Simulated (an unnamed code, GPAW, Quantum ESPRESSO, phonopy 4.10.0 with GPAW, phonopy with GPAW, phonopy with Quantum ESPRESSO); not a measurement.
# SrBe (Pm-3m): frozen phonons in the unit cell, part 2 of 2

Wanted: relaxed cell and Γ modes of SrBe (Pm-3m), from more than one program.

Quantum ESPRESSO 7.5; DFT LDA, scalar-relativistic, plane waves, JTH PAW pseudopotentials (first level; the others are named where they enter).

So far, highest optical zone-centre mode (no LO-TO term) (cm⁻¹): step 5 (force constants by phonopy, Quantum ESPRESSO LDA (own cell)) 305.

The structure was built from a prototype and need not be the compound's stable phase.

### Step 8. From forces to phonons, GPAW LDA (own cell)

Level of this step: DFT LDA, scalar-relativistic, plane waves, GPAW PAW setups (phonopy 4.10.0 with GPAW).

File phonons.py:

```python
import numpy as np
import phonopy

ph = phonopy.load('phonopy_disp.yaml', produce_fc=False, is_nac=False)
f = np.load('forces.npy')
ph.forces = f - f.mean(axis=1, keepdims=True)
ph.produce_force_constants()
ph.symmetrize_force_constants()
ph.run_qpoints([[0, 0, 0]])
print('THz', np.round(ph.qpoints.frequencies[0], 3))
ph.set_irreps([0, 0, 0], degeneracy_tolerance=0.05)
ph.show_irreps()
```

Run with:

```
python phonons.py
```

Output:

```text
THz [-0.     0.     0.     9.036  9.036  9.036]

-------------------------------
  Irreducible representations
-------------------------------
q-point: [0. 0. 0.]
Point group: m-3m
Point group at q-point: m-3m

Original rotation matrices:

     1         2         3         4         5         6
 --------  --------  --------  --------  --------  --------
  1  0  0  -1  0  0   0 -1  0   0  1  0  -1  0  0   1  0  0
  0  1  0   0 -1  0   1  0  0  -1  0  0   0 -1  0   0  1  0
  0  0  1   0  0 -1   0  0  1   0  0 -1   0  0  1   0  0 -1

     7         8         9        10        11        12
 --------  --------  --------  --------  --------  --------
  0  1  0   0 -1  0   1  0  0  -1  0  0   0 -1  0   0  1  0
 -1  0  0   1  0  0   0 -1  0   0  1  0  -1  0  0   1  0  0
  0  0  1   0  0 -1   0  0 -1   0  0  1   0  0 -1   0  0  1

    13        14        15        16        17        18
 --------  --------  --------  --------  --------  --------
 -1  0  0   1  0  0   0  1  0   0 -1  0   0  0  1   0  0 -1
  0  1  0   0 -1  0   1  0  0  -1  0  0   1  0  0  -1  0  0
  0  0 -1   0  0  1   0  0 -1   0  0  1   0  1  0   0 -1  0

    19        20        21        22        23        24
 --------  --------  --------  --------  --------  --------
  0  0  1   0  0 -1   0  0  1   0  0 -1   0  0  1   0  0 -1
  0 -1  0   0  1  0  -1  0  0   1  0  0   0  1  0   0 -1  0
  1  0  0  -1  0  0   0 -1  0   0  1  0  -1  0  0   1  0  0

    25        26        27        28        29        30
 --------  --------  --------  --------  --------  --------
  0  0 -1   0  0  1   0  0 -1   0  0  1   0  0 -1   0  0  1
  1  0  0  -1  0  0   0 -1  0   0  1  0  -1  0  0   1  0  0
  0 -1  0   0  1  0  -1  0  0   1  0  0   0  1  0   0 -1  0

    31        32        33        34        35        36
 --------  --------  --------  --------  --------  --------
  0  0 -1   0  0  1   0  1  0   0 -1  0   1  0  0  -1  0  0
[...]
37        38        39        40        41        42
 --------  --------  --------  --------  --------  --------
[...]
43        44        45        46        47        48
 --------  --------  --------  --------  --------  --------
[...]
Transformation matrix:

 1.000  0.000  0.000
 0.000  1.000  0.000
 0.000  0.000  1.000

Rotation matrices after transformation matrix:

     E         i        C4        S4       C4^2       sgh
 --------  --------  --------  --------  --------  --------
[...]
C4        S4       C4^2       sgh       C2        sgd
 --------  --------  --------  --------  --------  --------
[...]
C4^2       sgh       C2        sgd       C3        S6
 --------  --------  --------  --------  --------  --------
[...]
C2        sgd       C3        S6        C4        S4
 --------  --------  --------  --------  --------  --------
[...]
C3        S6        C2        sgd       C3        S6
 --------  --------  --------  --------  --------  --------
[...]
C4        S4        C3        S6        C4        S4
 --------  --------  --------  --------  --------  --------
[...]
0  1  0   0 -1  0   0  0  1   0  0 -1   0  0  1   0  0 -1
  1  0  0  -1  0  0   1  0  0  -1  0  0   0 -1  0   0  1  0

    C3        S6        C2        sgd       C3        S6
 --------  --------  --------  --------  --------  --------
  0 -1  0   0  1  0  -1  0  0   1  0  0   0 -1  0   0  1  0
  0  0  1   0  0 -1   0  0  1   0  0 -1   0  0 -1   0  0  1
 -1  0  0   1  0  0   0  1  0   0 -1  0   1  0  0  -1  0  0

    C2        sgd       C3        S6        C4        S4
 --------  --------  --------  --------  --------  --------
 -1  0  0   1  0  0   0  1  0   0 -1  0   1  0  0  -1  0  0
  0  0 -1   0  0  1   0  0 -1   0  0  1   0  0 -1   0  0  1
  0 -1  0   0  1  0  -1  0  0   1  0  0   0  1  0   0 -1  0

Character table:

  1 (  -0.000): T1u
    ( 3,   0.0) ( 3, 180.0) ( 1,   0.0) ( 1, 180.0) ( 1, 180.0) ( 1,   0.0)
    ( 1,   0.0) ( 1, 180.0) ( 1, 180.0) ( 1,   0.0) ( 1, 180.0) ( 1,   0.0)
    ( 1, 180.0) ( 1,   0.0) ( 1, 180.0) ( 1,   0.0) ( 0,   0.0) ( 0,   0.0)
    ( 1, 180.0) ( 1,   0.0) ( 0,   0.0) ( 0,   0.0) ( 1,   0.0) ( 1, 180.0)
    ( 0,   0.0) ( 0,   0.0) ( 1, 180.0) ( 1,   0.0) ( 0,   0.0) ( 0,   0.0)
    ( 1,   0.0) ( 1, 180.0) ( 0,   0.0) ( 0,   0.0) ( 1,   0.0) ( 1, 180.0)
    ( 0,   0.0) ( 0,   0.0) ( 1, 180.0) ( 1,   0.0) ( 0,   0.0) ( 0,   0.0)
    ( 1, 180.0) ( 1,   0.0) ( 0,   0.0) ( 0,   0.0) ( 1,   0.0) ( 1, 180.0)

  4 (   9.036): T1u
    ( 3,   0.0) ( 3, 180.0) ( 1,   0.0) ( 1, 180.0) ( 1, 180.0) ( 1,   0.0)
    ( 1,   0.0) ( 1, 180.0) ( 1, 180.0) ( 1,   0.0) ( 1, 180.0) ( 1,   0.0)
    ( 1, 180.0) ( 1,   0.0) ( 1, 180.0) ( 1,   0.0) ( 0,   0.0) ( 0,   0.0)
    ( 1, 180.0) ( 1,   0.0) ( 0,   0.0) ( 0,   0.0) ( 1,   0.0) ( 1, 180.0)
    ( 0,   0.0) ( 0,   0.0) ( 1, 180.0) ( 1,   0.0) ( 0,   0.0) ( 0,   0.0)
    ( 1,   0.0) ( 1, 180.0) ( 0,   0.0) ( 0,   0.0) ( 1,   0.0) ( 1, 180.0)
    ( 0,   0.0) ( 0,   0.0) ( 1, 180.0) ( 1,   0.0) ( 0,   0.0) ( 0,   0.0)
    ( 1, 180.0) ( 1,   0.0) ( 0,   0.0) ( 0,   0.0) ( 1,   0.0) ( 1, 180.0)
```

Worked out from the results:

```
highest optical zone-centre mode (no LO-TO term) : 301.4 cm⁻¹
lowest optical zone-centre mode                  : 301.4 cm⁻¹
```

No LO-TO term; unit eigenvectors of the mass-weighted matrix. Modes at Γ, with each element's share of the kinetic energy:

| mode | frequency (cm⁻¹) | symmetry | Be % | Sr % |
| --- | --- | --- | --- | --- |
| 1 | 0.0 | T1u | 9 | 91 |
| 2 | 0.0 | T1u | 9 | 91 |
| 3 | 0.0 | T1u | 9 | 91 |
| 4 | 301.4 | T1u | 91 | 9 |
| 5 | 301.4 | T1u | 91 | 9 |
| 6 | 301.4 | T1u | 91 | 9 |

The highest optical mode goes from 305 cm⁻¹ in the first level to 301 cm⁻¹, in a cell 1.0 % larger, which alone would push it that way.

### Step 9. The two compared: Quantum ESPRESSO LDA JTH PAW 50 (own cell) and GPAW LDA 650 (own cell)

Both runs label their modes, so like is set beside like.

Numbers from this step:

```
root-mean-square difference : 3.11 cm⁻¹
largest difference          : 3.11 cm⁻¹
```

Optical modes, paired by symmetry label. Frequencies side by side, by row:

| q (reciprocal lattice) | mode | Quantum ESPRESSO LDA JTH PAW 50 (own cell) (cm⁻¹) | GPAW LDA 650 (own cell) (cm⁻¹) |
| --- | --- | --- | --- |
| 0 0 0 | 4 | 304.5 | 301.4 |
| 0 0 0 | 5 | 304.5 | 301.4 |
| 0 0 0 | 6 | 304.5 | 301.4 |

The largest difference on the solved modes is 3.1 cm⁻¹, 1.0 % of the first level's highest frequency, on a mode that goes from 305 to 301 cm⁻¹.

### Step 10. Displaced cells, GPAW LDA szp(dzp)

Atomic orbitals (szp(dzp)) on a grid make a smaller and less complete basis than plane waves.

This step: DFT LDA, scalar-relativistic, numerical atomic orbitals (szp(dzp)), GPAW PAW setups (GPAW 26.7.0).

File forces.py:

```python
import os
import numpy as np
from ase.io import read, write
from gpaw import GPAW, FermiDirac
from glob import glob
from ase.parallel import parprint, world

def calculator(label):
    return GPAW(mode='lcao', basis='szp(dzp)', h=0.14, xc='LDA', kpts={'size': (12, 12, 12), 'gamma': True},
                occupations=FermiDirac(0.1), convergence={'density': 1e-7}, maxiter=200, txt=label + '.txt')

forces = []
for name in sorted(glob('POSCAR-*')):
    atoms = read(name, format='vasp')
    atoms.calc = calculator(name.replace('POSCAR', 'disp'))
    forces.append(atoms.get_forces())
    parprint(name, 'energy', round(atoms.get_potential_energy(), 6), 'eV  largest force', round(float(abs(forces[-1]).max()), 5), 'eV/A', flush=True)
if world.rank == 0:
    np.save('forces.npy', np.array(forces))
```

File POSCAR:

```
Be Sr
 1.0000000000000000
     3.6455728999999999    0.0000000000000000    0.0000000000000000
     0.0000000000000000    3.6455728999999999    0.0000000000000000
     0.0000000000000000    0.0000000000000000    3.6455728999999999
 Be  Sr 
   1   1
Direct
  0.0000000000000000  0.0000000000000000  0.0000000000000000
  0.5000000000000000  0.5000000000000000  0.5000000000000000
```

File displace.py:

```python
import phonopy
from phonopy.interface.calculator import read_crystal_structure, write_supercells_with_displacements

cell, info = read_crystal_structure('POSCAR', interface_mode='vasp')
ph = phonopy.Phonopy(cell, supercell_matrix=[1, 1, 1], primitive_matrix='P')
ph.generate_displacements(distance=0.02)
write_supercells_with_displacements('vasp', ph.supercell, ph.supercells_with_displacements)
ph.save('phonopy_disp.yaml')
print(len(ph.supercells_with_displacements), 'displaced supercells of', len(ph.supercell), 'atoms')
```

Run with:

```
python displace.py
mpirun -n 4 gpaw python forces.py
```

Output:

```text
POSCAR-001 energy -4.452191 eV  largest force 0.05504 eV/A
POSCAR-002 energy -4.452235 eV  largest force 0.05493 eV/A
```

Worked out from the results:

* net force left over, by displaced cell: 1.10e-4, 0.00445 eV/Å

The largest force component is 0.055 eV/Å.

### Step 11. Force constants by phonopy, GPAW LDA szp(dzp)

phonons.py is that of step 8.

Run with:

```
python phonons.py
```

Output:

```text
THz [-0.     0.     0.     8.973  8.973  8.973]

-------------------------------
  Irreducible representations
-------------------------------
q-point: [0. 0. 0.]
Point group: m-3m
Point group at q-point: m-3m

Original rotation matrices:

     1         2         3         4         5         6
 --------  --------  --------  --------  --------  --------
  1  0  0  -1  0  0   0 -1  0   0  1  0  -1  0  0   1  0  0
  0  1  0   0 -1  0   1  0  0  -1  0  0   0 -1  0   0  1  0
  0  0  1   0  0 -1   0  0  1   0  0 -1   0  0  1   0  0 -1

     7         8         9        10        11        12
 --------  --------  --------  --------  --------  --------
[...]
13        14        15        16        17        18
 --------  --------  --------  --------  --------  --------
[...]
37        38        39        40        41        42
[...]
43        44        45        46        47        48
[...]
Transformation matrix:

 1.000  0.000  0.000
 0.000  1.000  0.000
 0.000  0.000  1.000

[...]
C4        S4       C4^2       sgh       C2        sgd
[...]
C4^2       sgh       C2        sgd       C3        S6
[...]
C2        sgd       C3        S6        C4        S4
[...]
C3        S6        C2        sgd       C3        S6
[...]
C4        S4        C3        S6        C4        S4
[...]
C3        S6        C2        sgd       C3        S6
 --------  --------  --------  --------  --------  --------
[...]
C2        sgd       C3        S6        C4        S4
 --------  --------  --------  --------  --------  --------
[...]
0  0 -1   0  0  1   0  0 -1   0  0  1   0  0 -1   0  0  1
  0 -1  0   0  1  0  -1  0  0   1  0  0   0  1  0   0 -1  0

Character table:

  1 (  -0.000): T1u
    ( 3,   0.0) ( 3, 180.0) ( 1,   0.0) ( 1, 180.0) ( 1, 180.0) ( 1,   0.0)
    ( 1,   0.0) ( 1, 180.0) ( 1, 180.0) ( 1,   0.0) ( 1, 180.0) ( 1,   0.0)
    ( 1, 180.0) ( 1,   0.0) ( 1, 180.0) ( 1,   0.0) ( 0,   0.0) ( 0,   0.0)
[...]
4 (   8.973): T1u
[...]
( 0,   0.0) ( 0,   0.0) ( 1, 180.0) ( 1,   0.0) ( 0,   0.0) ( 0,   0.0)
    ( 1, 180.0) ( 1,   0.0) ( 0,   0.0) ( 0,   0.0) ( 1,   0.0) ( 1, 180.0)
```

Worked out from the results:

```yaml
highest_optical_zone_centre_mode_no_lo_to_term: 299.3 cm⁻¹
lowest_optical_zone_centre_mode: 299.3 cm⁻¹
```

No LO-TO term; unit eigenvectors of the mass-weighted matrix. Modes at Γ, with each element's share of the kinetic energy:

| mode | frequency (cm⁻¹) | symmetry | Be % | Sr % |
| --- | --- | --- | --- | --- |
| 1 | 0.0 | T1u | 9 | 91 |
| 2 | 0.0 | T1u | 9 | 91 |
| 3 | 0.0 | T1u | 9 | 91 |
| 4 | 299.3 | T1u | 91 | 9 |
| 5 | 299.3 | T1u | 91 | 9 |
| 6 | 299.3 | T1u | 91 | 9 |

The highest optical mode goes from 305 cm⁻¹ in the first level to 299 cm⁻¹ in the same cell.

### Step 12. The two compared: Quantum ESPRESSO LDA JTH PAW 50 (own cell) and GPAW LDA szp(dzp)

Worked out from the results:

```yaml
root_mean_square_difference: 5.22 cm⁻¹
largest_difference: 5.22 cm⁻¹
```

Optical modes, paired by symmetry label. Frequencies side by side, by row:

| q (reciprocal lattice) | mode | Quantum ESPRESSO LDA JTH PAW 50 (own cell) (cm⁻¹) | GPAW LDA szp(dzp) (cm⁻¹) |
| --- | --- | --- | --- |
| 0 0 0 | 4 | 304.5 | 299.3 |
| 0 0 0 | 5 | 304.5 | 299.3 |
| 0 0 0 | 6 | 304.5 | 299.3 |

The largest difference on the solved modes is 5.2 cm⁻¹, 1.7 % of the first level's highest frequency, on a mode that goes from 305 to 299 cm⁻¹.

### Step 13. The ladder

Results are set side by side.

Optical modes at the zone centre, no LO-TO term. Levels:

| level | volume (Å³/atom) | highest (cm⁻¹) | median (cm⁻¹) | lowest optical (cm⁻¹) | imaginary modes |
| --- | --- | --- | --- | --- | --- |
| Quantum ESPRESSO LDA JTH PAW 50 (own cell) | 24.23 | 304.5 | 304.5 | 304.5 | 0 |
| GPAW LDA 650 (own cell) | 24.48 | 301.4 | 301.4 | 301.4 | 0 |
| GPAW LDA szp(dzp) | 24.23 | 299.3 | 299.3 | 299.3 | 0 |

The highest mode spans 299.3 to 304.5 cm⁻¹ over the rows.

### Step 14. What came out

| Property | Result |
| --- | --- |
| space group after relaxation | Pm-3m |
| highest and lowest optical mode, Quantum ESPRESSO LDA JTH PAW 50 (own cell) | 304 and 304 cm⁻¹ |
| highest and lowest optical mode, GPAW LDA 650 (own cell) | 301 and 301 cm⁻¹ |
| highest and lowest optical mode, GPAW LDA szp(dzp) | 299 and 299 cm⁻¹ |
| highest optical zone-centre mode (no LO-TO term) (first level) | 304.5 cm⁻¹ |

With Quantum ESPRESSO LDA the optical modes of SrBe at the zone centre lie at 305 cm⁻¹, so it is stable at Γ. In the first level's cell, GPAW LDA szp(dzp) misses Quantum ESPRESSO LDA JTH PAW 50 by 1.7 % of its highest frequency (root mean square). Each in its own relaxed cell, GPAW LDA 650 misses Quantum ESPRESSO LDA JTH PAW 50 by 1.0 % of its highest frequency (root mean square). GPAW LDA 650 (own cell) and GPAW LDA szp(dzp) stand 0.69 % apart by the same measure, nearer to each other than either is to the first. No row of the table has an imaginary mode at the zone centre; other wavevectors were not solved. These are harmonic frequencies at zero temperature: anharmonic shifts and linewidths and thermal expansion are left out. In a metal the frequencies hang on the k mesh and the smearing, most of all near Kohn anomalies. The unnamed code's run uses PAW files made for PBE under another functional. The structure is a hypothetical one, built on a prototype. The electrons are smeared by 0.1 eV in the forces, which acts like an electron temperature; in a metal or semimetal, modes can move by several per cent with it and with the k mesh.

[Host names and launcher messages were left out of these logs when they were recorded.]

[Logs are printed without paths, hosts, clocks, repeated set-up lines and the standing remarks that a program may print on its own settings, such as how far it seeks lower states.]

[Hosts, paths, dates, database ids (printed as entryN), source tags and the programs' standing remarks are cut or masked in the printed files.]
